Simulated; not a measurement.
**Ionisation potential and electron affinity of TeWS (2H monolayer (Janus))**

How far do hybrids and GW move each band edge of TeWS (2H monolayer (Janus)) on an absolute scale?

Program: an electronic-structure code. Level of theory: density functionals and G0W0, plane waves, PAW, Coulomb interaction cut off across the vacuum. Results are calculated unless marked as measured.

Report form: the programs' logs are mostly left out.

## (1) Starting point

The cell holds 3 atoms: 1 W, 1 S and 1 Te. Its edges and angles: a = 3.317 Å, b = 3.317 Å, c = 30.000 Å, α = 90.0°, β = 90.0°, γ = 120.0°. Vacuum lies along c.

The structure was relaxed with PBEsol. The runs that relaxed it are not among those shown. Spin-orbit coupling is left out unless a step names it. The Coulomb interaction is cut off across the vacuum.

## (2) PBEsol, 6×6×1 mesh

Levels along a band path, at the cheap level, show where the edges lie and whether the meshes to come will hold them.

This step: DFT, PBEsol, plane waves, PAW; PAW set soft_1.

Contents of input.yaml:

```yaml
crystal:
  lattice:
    - [3.3167093228, 0.0, 0.0]
    - [-1.6583546614, 2.8723545305, 0.0]
    - [0.0, 0.0, 30.0]
  atoms:
    - { symbol: W, position: [0.3333333333, 0.6666666667, 0.5071411286] }
    - { symbol: S, position: [0.6666666667, 0.3333333333, 0.5563709437] }
    - { symbol: Te, position: [0.6666666667, 0.3333333333, 0.4436290563] }
  periodic: [true, true, false]
kpoints:
  mp_grid: { grid: [6, 6, 1] }
  band_path:
    path:
      - [0, 0, 0]
      - [0.5, 0, 0]
      - [0.3333333333333, 0.3333333333333, 0]
      - [0, 0, 0]
    npoints: 10
hamiltonian:
  xc: pbesol
  pseudopotentials: { kind: paw, paw: { folder: soft_1 }, xc_functional: pbe }
scf:
  occupations: { method: fermi_dirac, width: 0.02 }
  n_extra_bands: 5
output:
  eigenvalues: true
  write_density: true
  write_potential: true
  elf: true
  volumetric_format: npy
```

Run with:

```console
dft run input.yaml --threads 4 --pin off --max-ram 17510MiB --backend cpu --events-out ev --progress --plain --runs-dir out
```

It took 3.6 s on 4 threads of Arm Neoverse V2, shared host; peak memory 0.54 GiB.

This step gave:

```
filled bands                    : 18
gap                             : 1.341 eV
valence top at                  : Γ
conduction bottom at            : k = (0.200, 0.200, 0.000)
least direct gap                : 1.682 eV
cell height                     : 30.00 Å
thickness between outer atoms   : 3.382 Å
ionisation potential (top face) : 5.774 eV
electron affinity (top face)    : 4.433 eV
```

The gap is indirect, with the least direct gap 0.34 eV higher.

The planar mean of the electrostatic potential energy by height above the sheet's middle:

| height above the sheet's middle (Å) | planar mean of the electrostatic potential energy (eV) |
| --- | --- |
| -8.5 | -0.688 |
| -8.0 | -0.688 |
| -7.5 | -0.688 |
| -7.0 | -0.688 |
| -6.5 | -0.688 |
| -6.0 | -0.688 |
| -5.5 | -0.689 |
| -5.0 | -0.694 |
| -4.5 | -0.713 |
| -4.0 | -0.793 |
| -3.5 | -1.13 |
| -3.0 | -2.57 |
| -2.5 | -8.73 |
| -2.0 | -13.7 |
| -1.5 | -13.5 |
| -1.0 | -12.5 |
| -0.5 | -11.8 |
| 0.0 | -17.7 |
| 0.5 | -17.2 |
| 1.0 | -12.6 |
| 1.5 | -13.1 |
| 2.0 | -10.9 |
| 2.5 | -3.08 |
| 3.0 | -0.0888 |
| 3.5 | 0.529 |
| 4.0 | 0.653 |
| 4.5 | 0.680 |
| 5.0 | 0.686 |
| 5.5 | 0.687 |
| 6.0 | 0.688 |
| 6.5 | 0.688 |
| 7.0 | 0.688 |
| 7.5 | 0.688 |
| 8.0 | 0.688 |
| 8.5 | 0.688 |

## (3) HSE06, 6×6×1 mesh

HSE06 mixes in a quarter of exact exchange at short range. Exchange couples all pairs of k points, which makes a full band path dear, so levels are read on the mesh and at chosen points.

This step: DFT, HSE06, plane waves, PAW; PAW set soft_1.

Contents of input.yaml:

```yaml
crystal:
  lattice:
    - [3.3167093228, 0.0, 0.0]
    - [-1.6583546614, 2.8723545305, 0.0]
    - [0.0, 0.0, 30.0]
  atoms:
    - { symbol: W, position: [0.3333333333, 0.6666666667, 0.5071411286] }
    - { symbol: S, position: [0.6666666667, 0.3333333333, 0.5563709437] }
    - { symbol: Te, position: [0.6666666667, 0.3333333333, 0.4436290563] }
  periodic: [true, true, false]
kpoints:
  mp_grid: { grid: [6, 6, 1] }
  band_path:
    path:
      - [0.0, 0.0, 0.0]
      - [0.5, 0.0, 0.0]
      - [0.3333333333, 0.3333333333, 0.0]
      - [0.2, 0.2, 0.0]
    npoints: 1
hamiltonian:
  xc: hse06
  pseudopotentials: { kind: paw, paw: { folder: soft_1 } }
scf:
  occupations: { method: fixed }
  n_extra_bands: 5
  convergence: { dr2_threshold: 1.0e-10 }
output:
  eigenvalues: true
```

It took 52 s on 4 threads; peak memory 3.9 GiB; 3.3 min of CPU time.

This step gave:

```yaml
gap: 1.851 eV
valence_top_at: Γ
conduction_bottom_at: k = (0.200, 0.200, 0.000)
least_direct_gap: 2.172 eV
cell_height: 30.00 Å
thickness_between_outer_atoms: 3.382 Å
ionisation_potential_top_face: 6.172 eV
electron_affinity_top_face: 4.321 eV
exact_exchange_fraction: 0.25
```

The gap stands +0.51 eV against PBEsol.

## (4) PBE0, 6×6×1 mesh

PBE0 differs from HSE06 by long-range exchange, so the pair shows what that tail is worth.

This step: DFT, PBE0, plane waves, PAW; PAW set soft_1.

input.yaml: that of step 3 with these lines changed.

```diff
@@ -20,3 +20,3 @@
 hamiltonian:
-  xc: hse06
+  xc: pbe0
   pseudopotentials: { kind: paw, paw: { folder: soft_1 } }
@@ -25,4 +25,7 @@
   n_extra_bands: 5
-  convergence: { dr2_threshold: 1.0e-10 }
 output:
   eigenvalues: true
+  write_density: true
+  write_potential: true
+  elf: true
+  volumetric_format: npy
```

Run time: 52 s. Hardware: 4 threads; peak memory 3.9 GiB.

Numbers from this step:

| Item | Value |
| --- | --- |
| gap | 2.533 eV |
| valence top at | Γ |
| conduction bottom at | k = (0.200, 0.200, 0.000) |
| least direct gap | 2.833 eV |
| ionisation potential (top face) | 6.528 eV |
| electron affinity (top face) | 3.995 eV |

The gap stands +1.19 eV against PBEsol.

## (5) G0W0@PBEsol, 109 bands, 6×6×1 mesh

G0W0 replaces the xc potential by the self-energy, built once from these orbitals. Only a window of levels is corrected, while the sums run over the empty bands that the input names. This step takes PAW set soft_1 files.

This step: G0W0 on PBEsol, plane waves, PAW; PAW set soft_1.

Contents of input.yaml:

```yaml
crystal:
  lattice:
    - [3.3167093228, 0.0, 0.0]
    - [-1.6583546614, 2.8723545305, 0.0]
    - [0.0, 0.0, 30.0]
  atoms:
    - { symbol: W, position: [0.3333333333, 0.6666666667, 0.5071411286] }
    - { symbol: S, position: [0.6666666667, 0.3333333333, 0.5563709437] }
    - { symbol: Te, position: [0.6666666667, 0.3333333333, 0.4436290563] }
  periodic: [true, true, false]
kpoints:
  mp_grid: { grid: [6, 6, 1] }
hamiltonian:
  xc: pbesol
  pseudopotentials: { kind: paw, paw: { folder: soft_1 }, xc_functional: pbe }
scf:
  occupations: { method: fixed }
gw:
  n_empty_bands: 91
  ecut_chi: 27.0
  qp_bands: [v2, c2]
  qp_kpoints: band_edges
  screening: { model: contour_deformation }
```

Elapsed: 19 s, on 4 threads; peak memory 0.93 GiB; 69 s of CPU time.

Numbers from this step:

```
bands summed                                 : 109
plane waves in the screening matrix          : 115
G0W0 gap on the mesh                         : 2.070 eV
k of the valence top                         : 0, 0, 0
k of the conduction bottom                   : 0.1667, 0.1667, 0
starting gap on the mesh                     : 1.368 eV
least direct G0W0 gap on the computed points : 2.380 eV
```

The gap on the mesh goes from 1.37 eV to 2.07 eV, a correction of +0.70 eV. Between the two edge states, bare exchange in place of the xc potential would open the gap by 4.87 eV, and correlation takes back 4.16 eV. The start differs from the 1.34 eV found before because this mesh misses an edge.

## (6) G0W0@PBEsol, 275 bands, 6×6×1 mesh

Bands and screening cutoff are moved together, since each hides the error of the other.

input.yaml: that of step 5 with these lines changed.

```diff
@@ -18,4 +18,4 @@
 gw:
-  n_empty_bands: 91
-  ecut_chi: 27.0
+  n_empty_bands: 257
+  ecut_chi: 54.0
   qp_bands: [v2, c2]
```

Wall time 70 s (4 threads); peak memory 2.1 GiB; 4.5 min of CPU time.

This step gave:

- bands summed: 275
- plane waves in the screening matrix: 209
- G0W0 gap on the mesh: 2.069 eV
- k of the valence top: 0, 0, 0
- k of the conduction bottom: 0.1667, 0.1667, 0
- starting gap on the mesh: 1.368 eV
- least direct G0W0 gap on the computed points: 2.380 eV

Against the run with 6×6×1 mesh, 91 empty bands, screening to 27 eV, PAW set soft_1 files, the gap moves by −0.001 eV.

## (7) G0W0@PBEsol, 572 bands, 6×6×1 mesh

input.yaml: that of step 6 with these lines changed.

```diff
@@ -17,5 +17,6 @@
   occupations: { method: fixed }
+  convergence: { dr2_threshold: 1.0e-10 }
 gw:
-  n_empty_bands: 257
-  ecut_chi: 54.0
+  n_empty_bands: 554
+  ecut_chi: 90.0
   qp_bands: [v2, c2]
```

Elapsed: 5.7 min, on 4 threads; peak memory 5.6 GiB.

Numbers from this step:

* bands summed: 572
* plane waves in the screening matrix: 593
* G0W0 gap on the mesh: 2.074 eV
* k of the valence top: 0, 0, 0
* k of the conduction bottom: 0.1667, 0.1667, 0
* starting gap on the mesh: 1.368 eV
* least direct G0W0 gap on the computed points: 2.369 eV

Against the run with 6×6×1 mesh, 257 empty bands, screening to 54 eV, PAW set soft_1 files, the gap moves by +0.005 eV.

## (8) G0W0@PBEsol, 1035 bands, 6×6×1 mesh

input.yaml: that of step 7 with these lines changed.

```diff
@@ -17,6 +17,5 @@
   occupations: { method: fixed }
-  convergence: { dr2_threshold: 1.0e-10 }
 gw:
-  n_empty_bands: 554
-  ecut_chi: 90.0
+  n_empty_bands: 1017
+  ecut_chi: 135.0
   qp_bands: [v2, c2]
```

Run time: 25 min. Hardware: 4 threads; peak memory 12 GiB.

This step gave:

- bands summed: 1035
- plane waves in the screening matrix: 1023
- G0W0 gap on the mesh: 2.086 eV
- k of the valence top: 0, 0, 0
- k of the conduction bottom: 0.1667, 0.1667, 0
- starting gap on the mesh: 1.368 eV
- least direct G0W0 gap on the computed points: 2.363 eV

Against the run with 6×6×1 mesh, 554 empty bands, screening to 90 eV, PAW set soft_1 files, the gap moves by +0.012 eV.

## (9) Edges on one scale

Energies in eV below the vacuum level of the top face. Times are wall times on 4 threads of Arm Neoverse V2, shared host, good to a factor of about two.

| level | mesh | ionisation potential | electron affinity | difference | time |
| --- | --- | --- | --- | --- | --- |
| PBEsol | 6×6×1 | 5.77 | 4.43 | 1.34 | 3.6 s |
| HSE06 | 6×6×1 | 6.17 | 4.32 | 1.85 | 52 s |
| PBE0 | 6×6×1 | 6.53 | 4.00 | 2.53 | 52 s |
| G0W0@PBEsol, 109 bands | 6×6×1 | 5.44 | 3.37 | 2.07 | 19 s |
| G0W0@PBEsol, 275 bands | 6×6×1 | 5.78 | 3.71 | 2.07 | 70 s |
| G0W0@PBEsol, 572 bands | 6×6×1 | 6.00 | 3.93 | 2.07 | 5.7 min |
| G0W0@PBEsol, 1035 bands | 6×6×1 | 6.15 | 4.06 | 2.09 | 25 min |

## (10) What came out

* PBEsol: IP 5.77 eV, EA 4.43 eV
* HSE06: IP 6.17 eV, EA 4.32 eV
* PBE0: IP 6.53 eV, EA 4.00 eV
* G0W0@PBEsol, 1035 bands (short of the band limit): IP 6.15 eV, EA 4.06 eV
* estimated G0W0 limit: IP 6.32 eV, EA 4.22 eV
* known limits: not at the basis limit; coarse mesh for a sheet; no spin-orbit coupling

What this shows: From 109 to 1035 bands the ionisation potential grows by +0.71 eV while the gap changes by +0.02 eV. A line in one over the bands estimates limits of 6.32 eV and 4.22 eV; the pair below gives 6.21 eV for the first, so the estimate is still climbing and is likely low. The sheet has a dipole: the vacuum levels of its two faces differ (by 1.38 eV in one of the runs), so the bottom face's values shift. Absolute G0W0 levels, the valence edge above all, usually converge more slowly with bands than the gap, and all values hold for this one mesh. The mesh in the plane is coarse for a sheet; gap and any exciton binding can still move on denser ones. The many-body steps are scalar-relativistic: spin-orbit coupling is not in them.

[Paths, hosts, dates, memory and timing lines, banners, echoed tables and standing remarks are left out of the program output.]

[Logs are printed without paths, hosts, clocks, repeated set-up lines and the standing remarks that a program may print on its own settings, such as how far it seeks lower states.]

[Runs of the session that timed out or met a known fault of the program may be left out.]

[Cells called generated may have been cut or substituted from an entry of the Crystallography Open Database or the Materials Project.]

[Hosts, paths, dates, database ids (printed as entryN), source tags and the programs' standing remarks are cut or masked in the printed files.]
